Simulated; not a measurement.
## The stack of H-SiSi-F chair under 1T-HfS2, shifted by a third of the diagonal between two gates

How do the bands of the stack of H-SiSi-F chair under 1T-HfS2, shifted by a third of the diagonal follow a displacement field between two gates?

Calculated with an electronic-structure code; plane-wave DFT, PBE-D3(BJ), built-in PAW.

## (1) Starting point

The cell holds 7 atoms: 1 F, 2 Si, 1 H, 2 S and 1 Hf. Cell: a = 3.652 Å, b = 3.652 Å, c = 50.402 Å, α = 90.0°, β = 90.0°, γ = 120.0°. Regions: layer 1: H-SiSi-F chair, 4 atoms (1 F, 2 Si and 1 H); layer 2: 1T-HfS2, 3 atoms (2 S and 1 Hf). Vacuum lies along c.

## (2) Relaxation

The starting cell is a guess, so the in-plane lattice and the atoms are relaxed first, with the slab cut off from its images along the normal.

Contents of input.yaml:

```yaml
crystal:
  lattice:
    - [3.6515, 0.0, 0.0]
    - [-1.82575, 3.1622917619, 0.0]
    - [0.0, 0.0, 50.4021591927]
  atoms:
    - { symbol: F, position: [0.6666666667, 0.3333333333, 0.4037525441] }
    - { symbol: Si, position: [0.6666666667, 0.3333333333, 0.4370844494] }
    - { symbol: Si, position: [0.3333333333, 0.6666666667, 0.4517663601] }
    - { symbol: H, position: [0.3333333333, 0.6666666667, 0.4799397563] }
    - { symbol: S, position: [0.0, 0.0, 0.532516869] }
    - { symbol: Hf, position: [0.3333333333, 0.6666666667, 0.5643821624] }
    - { symbol: S, position: [0.6666666667, 0.3333333333, 0.5962474559] }
  periodic: [true, true, false]
kpoints:
  mp_grid: { grid: [12, 12, 1] }
hamiltonian:
  xc: pbe
  dispersion: d3bj
scf:
  occupations: { method: fermi_dirac, width: 0.05 }
  convergence: { dr2_threshold: 1.0e-09 }
relax:
  f_tol: 0.004
  max_steps: 90
  cell: {}
output:
  write_potential: true
  write_density: true
  volumetric_format: npy
```

Started as:

```
$ dft run input.yaml --threads 4 --pin off --max-ram 6144MiB --backend cpu --events-out ev --progress --plain --runs-dir out
```

Numbers of over 12 decimals in the logs are rounded to 6 here.

The log of the run:

```text
Warning: relax.cell: scf.convergence.dr2_threshold = 1e-9 eV is looser than the 1.80331000637e-10 eV advised for a relaxation that steers and ends on the stress (1e-10 eV for each atom of the cell: 7, times the square of relax.cell.stress_2d_tol = 0.05 N/m over 19.7 Å (the atoms' height at the walk's start and 5 Å past either face), 2.538e-2 GPa, over a crystal's default 0.05). What an SCF threshold leaves in a stress goes as its square root, and in the free energy as the threshold itself, and one threshold admits the most on a small cell: [figures from the program's tests cut] Set scf.convergence.dr2_threshold to 1.80331000637e-10 eV or tighter. [rest of the remark cut]
Engine: dft, aarch64-unknown-linux-gnu
Pseudopotentials: kind: paw
Pseudopotential: F, paw, valence charge 7, recommended cutoff 420 eV (normal), F.paw
Pseudopotential: Si, paw, valence charge 4, recommended cutoff 420 eV (normal), Si.paw
Pseudopotential: H, paw, valence charge 1, recommended cutoff 420 eV (normal), H.paw
Pseudopotential: S, paw, valence charge 6, recommended cutoff 420 eV (normal), S.paw
Pseudopotential: Hf, paw, valence charge 26, recommended cutoff 420 eV (normal), Hf.paw
Functional definition: PBE
  parameter kappa = 0.804
  parameter beta = 0.066725
  exchange = pbe_x(kappa = kappa, mu = beta*pi^2/3)
  correlation = pbe_c(beta = beta)
Crystal: 7 atoms, lattice volume = 581.999 Å³
Basis set: ecut = 420 eV, 11173 PW (Γ), exchange–correlation on 50×50×720 points (8 copies of the dense FFT grid, shifted against one another)
Bands: 34, of which v1, the nominal top of the filled ones, is band 27 counted from 1 (26 counted from 0)
Symmetry: 6 space group operations
Space group: P3m1 (ITA 156), of the structure as read, at distance tolerance 8.3e-5 Å
k-points: 19 of 144 (time reversal used)
Non-local potential: F, projectors of the file, l = 0: 2, l = 1: 2, l = 2: 1
Non-local potential: Si, projectors of the file, l = 0: 2, l = 1: 2, l = 2: 2
Non-local potential: H, projectors of the file, l = 0: 2, l = 1: 1
Non-local potential: S, projectors of the file, l = 0: 2, l = 1: 2, l = 2: 2
Non-local potential: Hf, projectors of the file, l = 0: 3, l = 1: 2, l = 2: 2, l = 3: 3
PAW form: soft (Blöchl's): semilocal exchange-correlation on the pseudo side does not see the compensation charge
PAW one-centre angular grid: F, 110 points (default); XC on 64 Gauss nodes
PAW one-centre angular grid: Si, 110 points (default); XC on 64 Gauss nodes
PAW one-centre angular grid: H, 110 points (default); XC on 64 Gauss nodes
PAW one-centre angular grid: S, 110 points (default); XC on 64 Gauss nodes
PAW one-centre angular grid: Hf, 590 points (default); XC on 64 Gauss nodes
Initial density: superposition of atomic densities (neutral atoms: chi_scale 0, normalization atom), corrected by the library's trained network
Initial wavefunctions: pseudopotential atomic-orbital guess
Functional: x = pbe(κ = 0.804, μ = 0.219515), c = pbe(β = 0.066725)
SCF iter   1: F=—  HF=-19627.179905 eV  |F-HF|=—  |Δ(HF+E_count)|=         —  Δρ=1.34e-3  dr2=7.42e-2  ethr=1.77e-3  ⟨swp⟩=14.4  Hψ=4949  notcnv=0  defer=3
preconditioner: auto → LDOS  [metal: Δε(μ)=0.050 eV  Ē_g=10.745 eV  σ=0.050 eV  W_gap=0.25  n_scr=28 (ndim 8)  ℏωp=10.2 eV  f_vac=0.751  D(μ)=1.03/eV (n_scr^D=8)  β→1.0]
SCF iter   2: F=—  HF=-19627.184043 eV  |F-HF|=—  |Δ(HF+E_count)|=   4.14e-3  Δρ=1.19e-3  dr2=3.06e-2  ethr=1.37e-4  ⟨swp⟩=4.3  Hψ=1474  notcnv=0  defer=31
SCF iter   3: F=—  HF=-19627.178312 eV  |F-HF|=—  |Δ(HF+E_count)|=   5.73e-3  Δρ=2.81e-4  dr2=2.15e-3  ethr=5.67e-5  ⟨swp⟩=3.3  Hψ=1228  notcnv=0  defer=31
SCF iter   4: F=—  HF=-19627.178135 eV  |F-HF|=—  |Δ(HF+E_count)|=   1.77e-4  Δρ=1.15e-4  dr2=2.53e-4  ethr=3.97e-6  ⟨swp⟩=2.9  Hψ=1025  notcnv=0  defer=31
SCF iter   5: F=—  HF=-19627.178135 eV  |F-HF|=—  |Δ(HF+E_count)|=   2.31e-7  Δρ=3.41e-5  dr2=6.90e-6  ethr=4.69e-7  ⟨swp⟩=3.1  Hψ=1164  notcnv=0  defer=31
SCF iter   6: F=—  HF=-19627.178229 eV  |F-HF|=—  |Δ(HF+E_count)|=   9.45e-5  Δρ=1.25e-5  dr2=1.12e-6  ethr=1.28e-8  ⟨swp⟩=3.5  Hψ=1512  notcnv=0  defer=31
SCF iter   7: F=—  HF=-19627.178268 eV  |F-HF|=—  |Δ(HF+E_count)|=   3.83e-5  Δρ=4.35e-6  dr2=1.37e-7  ethr=2.08e-9  ⟨swp⟩=3.3  Hψ=1398  notcnv=0  defer=28
SCF iter   8: F=—  HF=-19627.178268 eV  |F-HF|=—  |Δ(HF+E_count)|=   4.40e-7  Δρ=1.45e-6  dr2=1.02e-8  ethr=2.53e-10  ⟨swp⟩=2.9  Hψ=1104  notcnv=0  defer=28
SCF iter   9: F=—  HF=-19627.178268 eV  |F-HF|=—  |Δ(HF+E_count)|=   9.10e-8  Δρ=5.57e-7  dr2=1.25e-9  ethr=1.88e-11  ⟨swp⟩=3.2  Hψ=1424  notcnv=0  defer=28
SCF iter  10: F=-19627.178268 eV  HF=-19627.178268 eV  |F-HF|=5.02e-9  |Δ(HF+E_count)|=   2.74e-8  Δρ=1.76e-7  dr2=3.39e-10  ethr=1.85e-12  ⟨swp⟩=11.8  Hψ=5250  notcnv=0
SCF 1 converged in 10 iterations: F = -19627.178268 eV  dr2 = 3.39e-10
  greatest PAW one-centre occupation: 0.999 electrons in one spin orbital (limit 2), on the Hf atom at site 5 (counted from 0), in its partial waves of l = 0
relax step   1: F+E_penalty+E_count = -19627.17826812 eV  Δ(F+E_penalty+E_count) = +0.000e0 eV  max|allowed force component| = 2.524e0 eV/Å  Δτ_max = 0.0000 Å  P = +2.030 N/m  Ω = 581.999 Å³  fix = [c, alpha, beta]  reactions: c +0.000 N/m  (10 SCF iters, accepted)
Crystal: 7 atoms, lattice volume = 586.288 Å³
Basis set: ecut = 420 eV, 11365 PW (Γ), exchange–correlation on 50×50×720 points (8 copies of the dense FFT grid, shifted against one another)
Initial density: handed on by an earlier stage of this run
Initial wavefunctions: those handed on with the density
iter 1 solved again at ethr=4.89e-4 eV; its pass at ethr=3.10e-3 eV (dr2=2.64e-1 eV) is discarded
SCF iter   1: F=—  HF=-19627.661163 eV  |F-HF|=—  |Δ(HF+E_count)|=         —  Δρ=4.02e-3  dr2=3.11e-1  ethr=4.89e-4  ⟨swp⟩=2.5  Hψ=4627  notcnv=0  defer=1
eigensolver tolerance schedule calibrated: the retry pair's looser diagonalisation under-reported the residual by θ = 0.15 (0.19/decade); ethr = c·dr2/N_el runs at the constant in force after the calibration composes with the one it found (an armed cap, an earlier calibration), c = 2.8e-2
preconditioner: auto → LDOS  [metal: Δε(μ)=0.042 eV  Ē_g=10.922 eV  σ=0.050 eV  W_gap=0.20  n_scr=28 (ndim 8)  ℏωp=10.2 eV  f_vac=0.755  D(μ)=1.05/eV (n_scr^D=8)  β→1.0]
SCF iter   2: F=—  HF=-19627.656124 eV  |F-HF|=—  |Δ(HF+E_count)|=   5.04e-3  Δρ=3.42e-3  dr2=2.67e-1  ethr=1.61e-4  ⟨swp⟩=5.7  Hψ=2102  notcnv=0  defer=2
SCF iter   3: F=—  HF=-19627.598862 eV  |F-HF|=—  |Δ(HF+E_count)|=   5.73e-2  Δρ=6.10e-4  dr2=8.59e-3  ethr=1.38e-4  ⟨swp⟩=4.2  Hψ=1609  notcnv=0  defer=24
[...]
relax step   5: F+E_penalty+E_count = -19627.71315196 eV  Δ(F+E_penalty+E_count) = -1.197e-3 eV  max|allowed force component| = 3.220e-2 eV/Å  Δτ_max = 0.0688 Å  P = +0.008 N/m  Ω = 608.985 Å³  energy of the carried Pulay correction = -5.045e-3 eV  fix = [c, alpha, beta]  reactions: c +0.000 N/m  (10 SCF iters, accepted)
[...]
relax step   6: F+E_penalty+E_count = -19627.71336877 eV  Δ(F+E_penalty+E_count) = -2.168e-4 eV  max|allowed force component| = 3.773e-3 eV/Å  Δτ_max = 0.0178 Å  P = +0.004 N/m  Ω = 608.957 Å³  energy of the carried Pulay correction = -5.040e-3 eV  fix = [c, alpha, beta]  reactions: c +0.000 N/m  (8 SCF iters, accepted)
[...]
relax step   7: F+E_penalty+E_count = -19627.72020149 eV  Δ(F+E_penalty+E_count) = -6.833e-3 eV  max|allowed force component| = 2.090e-3 eV/Å  Δτ_max = 0.0000 Å  P = +0.122 N/m  Ω = 608.957 Å³  fix = [c, alpha, beta]  reactions: c +0.000 N/m  stress off target by 1.22e-1 N/m on what of the cell is left free  SCF on the basis re-selected at this cell (its energy is not comparable with the rows above)  (6 SCF iters)
[...]
relax step   8: F+E_penalty+E_count = -19627.72012290 eV  Δ(F+E_penalty+E_count) = +7.859e-5 eV  max|allowed force component| = 5.343e-3 eV/Å  Δτ_max = 0.0053 Å  P = +0.013 N/m  Ω = 609.830 Å³  energy of the carried Pulay correction = -1.579e-4 eV  fix = [c, alpha, beta]  reactions: c +0.000 N/m  (8 SCF iters, accepted)
[...]
relax step   9: F+E_penalty+E_count = -19627.72010186 eV  Δ(F+E_penalty+E_count) = +2.104e-5 eV  max|allowed force component| = 6.059e-4 eV/Å  Δτ_max = 0.0004 Å  P = +0.002 N/m  Ω = 609.956 Å³  energy of the carried Pulay correction = -1.810e-4 eV  fix = [c, alpha, beta]  reactions: c +0.000 N/m  (6 SCF iters, accepted)
iter 1 solved again at ethr=2.45e-7 eV; its pass at ethr=3.10e-3 eV (dr2=1.32e-4 eV) is discarded
SCF iter   1: F=—  HF=-19627.720342 eV  |F-HF|=—  |Δ(HF+E_count)|=         —  Δρ=8.41e-6  dr2=8.50e-8  ethr=2.45e-7  ⟨swp⟩=5.6  Hψ=7757  notcnv=0
eigensolver tolerance schedule: the retry pair's looser diagonalisation over-reported the residual by 1553.05 of it (diagonalisation noise at 0.14 of the residual, at the tolerance the schedule requests for it); recorded, not acted on — ethr = c·dr2/N_el stays at c = 1.0e-1
preconditioner: auto → LDOS  [insulator: Δε(μ)=0.155 eV  Ē_g=10.899 eV  σ=0.050 eV  W_gap=0.61  n_scr=28 (ndim 8)  ℏωp=10.0 eV  f_vac=0.766  D(μ)=0.70/eV (n_scr^D=6)  ε∞_Penn≈1.8  β→1.0]
SCF iter   2: F=—  HF=-19627.720294 eV  |F-HF|=—  |Δ(HF+E_count)|=   4.82e-5  Δρ=9.11e-6  dr2=3.79e-7  ethr=1.57e-10  ⟨swp⟩=5.4  Hψ=2300  notcnv=0
SCF iter   3: F=—  HF=-19627.720294 eV  |F-HF|=—  |Δ(HF+E_count)|=   8.89e-8  Δρ=2.18e-6  dr2=1.42e-8  ethr=1.57e-10  ⟨swp⟩=3.9  Hψ=1564  notcnv=0
SCF iter   4: F=—  HF=-19627.720293 eV  |F-HF|=—  |Δ(HF+E_count)|=   5.76e-7  Δρ=1.37e-6  dr2=7.86e-9  ethr=2.62e-11  ⟨swp⟩=2.8  Hψ=1208  notcnv=0
SCF iter   5: F=—  HF=-19627.720294 eV  |F-HF|=—  |Δ(HF+E_count)|=   5.47e-7  Δρ=3.78e-7  dr2=4.70e-9  ethr=1.45e-11  ⟨swp⟩=2.9  Hψ=1229  notcnv=0
SCF iter   6: F=-19627.720294 eV  HF=-19627.720294 eV  |F-HF|=7.53e-8  |Δ(HF+E_count)|=   4.13e-8  Δρ=8.43e-8  dr2=4.22e-11  ethr=1.85e-12  ⟨swp⟩=15.5  Hψ=6463  notcnv=0
SCF 10 converged in 6 iterations: F = -19627.720294 eV  dr2 = 4.22e-11
relax step  10: F+E_penalty+E_count = -19627.72029393 eV  Δ(F+E_penalty+E_count) = -1.921e-4 eV  max|allowed force component| = 6.713e-4 eV/Å  Δτ_max = 0.0000 Å  P = +0.004 N/m  Ω = 609.956 Å³  fix = [c, alpha, beta]  reactions: c +0.000 N/m  stress off target by 3.82e-3 N/m on what of the cell is left free  SCF on the basis re-selected at this cell (its energy is not comparable with the rows above)  (6 SCF iters)
basis re-selected at this cell: Δ(F+E_penalty+E_count) = -1.921e-4 eV, ΔP = +0.001 N/m vs the last step (what re-selecting the basis moved, of the pressure what is left beyond the Pulay correction that the steps carried, after the strain that the cell walked since its last selection, with what the two solves' SCF thresholds leave and, on support functions, any second-order correction that the steps lacked; it is no m [...]
WARN: The output density's exchange-correlation potential varies sharply where the density is thin. Do not read a vacuum level from v_tot or v_xc, or from such a field of the output density. On a cell that repeats whose density bears no net charge and no dipole along the vacuum's axis use v_es (v_loc + v_h of the components); under efield.dipole_correction with no amplitude use v_es + v_field, which holds any externa [...]
SCF converged after 6 iterations
Free energy (F): -19627.720294 eV
Harris-Foulkes:  -19627.720294 eV  (|F-HF|=7.53e-8)
Internal energy: -19627.714358 eV  (E = F + TS)
E sigma→0 (E₀):  -19627.717326 eV
Entropy (-TS):   -0.005935 eV (-0.848 meV/atom)
Fermi energy:    -5.815123 eV
--- Per-component energies (eV) ---
  E_band       = -1040.517466
  E_kinetic    = 935.027363
  E_local      = -210729.814950  (includes V_loc(G=0)·N_el)
  E_nonlocal   = -1060.139580
  E_hartree    = 104558.479160
  E_xc         = -692.488835
  E_vxc        = -646.995325  (∫ρ·V_xc dr)
  E_paw        = -9353.735618  (= ΣΔE_a)
  E_vpaw       = 1344.446079  (= ΣTr[D̂ρ^β])
  E_aug_tail   = 0.000873  (compensation charges beyond the density's cutoff)
  E_ewald      = 96716.211459
  E_disp       = -1.254230  (pairwise vdW)
  E_smearing   = -0.005935  (= −TS)
  E_closure    = -0.000000  (closes the sum)
  Σ components = -19627.720294   (vs F -19627.720294, Δ=0.00e0)
--- Forces (eV/Å), atoms counted from 1 ---
  atom   1  F     -0.00000000    -0.00000000    -0.00067681
  atom   2  Si     0.00000000     0.00000000     0.00002813
  atom   3  Si    -0.00000000    -0.00000000     0.00013165
  atom   4  H     -0.00000000    -0.00000000     0.00045746
  atom   5  S      0.00000000     0.00000000    -0.00034458
  atom   6  Hf    -0.00000000    -0.00000000     0.00035201
  atom   7  S     -0.00000000    -0.00000000     0.00001388
  max |Σ_I F_I| component: 3.83e-5 eV/Å
--- 2D stress c σ (N/m, compression-positive) ---
        0.003821      -0.000000      -0.000000
       -0.000000       0.003821      -0.000000
       -0.000000      -0.000000       0.000000
  P = ½ c Tr σ = 0.0038 N/m
--- Band table (eV; the first three rows and the last of 19) ---
  k-point 0: bands = [... 23 lower, -7.3508, -7.3508, -5.7605, -5.7605, -5.2165, -5.2165, -4.3718, -4.2177, ... 3 higher]
  k-point 1: bands = [... 23 lower, -7.6710, -7.5301, -6.3949, -5.9274, -5.1753, -4.9882, -4.1947, -3.9461, ... 3 higher]
  k-point 2: bands = [... 23 lower, -7.8859, -7.6294, -7.4038, -6.2961, -5.2709, -4.5057, -3.8432, -3.6939, ... 3 higher]
  k-point 18: bands = [... 23 lower, -9.1987, -8.9074, -8.8931, -8.5982, -4.6529, -3.6993, -3.6572, -2.5799, ... 3 higher]
  the weakly bound empty levels are not read free of the cell's end (no_gap_told)
--- Relaxed structure (8 steps of the walk, 8 accepted, 2 SCFs on fresh bases) ---
  F+E_penalty+E_count = -19627.72029393 eV   max|allowed force component| = 6.713e-4 eV/Å   (the final SCF, on the basis selected at the relaxed cell)
  cell:  # Å, volume = 609.9563 Å³
    - [3.738174, 6.415146782186058e-18, 0]
    - [-1.869087, 3.237353, 0]
    - [0, 0, 50.4021591927]
  atoms:
    - { symbol: F, position: [0.666667, 0.333333, 0.408855] }
    - { symbol: Si, position: [0.666667, 0.333333, 0.440948] }
    - { symbol: Si, position: [0.333333, 0.666667, 0.456657] }
    - { symbol: H, position: [0.333333, 0.666667, 0.486315] }
    - { symbol: S, position: [2.7807913907583317e-18, 0, 0.529795] }
    - { symbol: Hf, position: [0.333333, 0.666667, 0.557707] }
    - { symbol: S, position: [0.666667, 0.333333, 0.585412] }
```

It took 1.7 min on 4 threads of Arm Neoverse V2, shared host; peak memory 1.2 GiB.

Step by step:

```
step  energy less that of the first step (eV)  largest force component (eV/Å)  volume (Å³)
   1                                   0.0000                          2.5240       582.00
   2                                  -0.4199                          1.3967       586.29
   3                                  -0.5162                          0.5664       599.77
   4                                  -0.5337                          0.0762       607.63
   5                                  -0.5349                          0.0322       608.99
   6                                  -0.5351                          0.0038       608.96
  7*                                  -0.5419                          0.0021       608.96
   8                                  -0.5419                          0.0053       609.83
   9                                  -0.5418                          0.0006       609.96
 10*                                  -0.5420                          0.0007       609.96
```

Relaxation steps marked * repeat the geometry before them on a plane-wave basis chosen anew for their cell, so energy and pressure can jump there.

Forces are held to the 6 operations that the run works with; a distortion that breaks them can't arise in this run.

```
cell as run  before  after  change
      a (Å)   3.652  3.738  +2.4 %
      b (Å)   3.652  3.738  +2.4 %
```

The atoms that moved most (Å, along periodic axes as changes of fractional coordinates times the final cell, across vacuum about the mean position):

```
atom     dx     dy      dz  length
  S7  0.000  0.000  -0.546   0.546
 Hf6  0.000  0.000  -0.336   0.336
  H4  0.000  0.000   0.321   0.321
  F1  0.000  0.000   0.257   0.257
 Si3  0.000  0.000   0.246   0.246
 Si2  0.000  0.000   0.195   0.195
  S5  0.000  0.000  -0.137   0.137
```

Numbers from this step:

| Item | Value |
| --- | --- |
| energy at zero smearing | -19627.7173 eV |

The lattice constant a goes from 3.652 to 3.738 Å.

(Part 1 of 3 ends here.)

[Logs are printed without paths, hosts, clocks, repeated set-up lines and the standing remarks that a program may print on its own settings, such as how far it seeks lower states.]

[Hosts, paths, dates, database ids (printed as entryN), source tags and the programs' standing remarks are cut or masked in the printed files.]

[Maps of the electrostatic potential energy from the program leave out the sawtooth potential of an applied field or a dipole correction, so their vacuum need not be flat; planar profiles and work functions include it.]
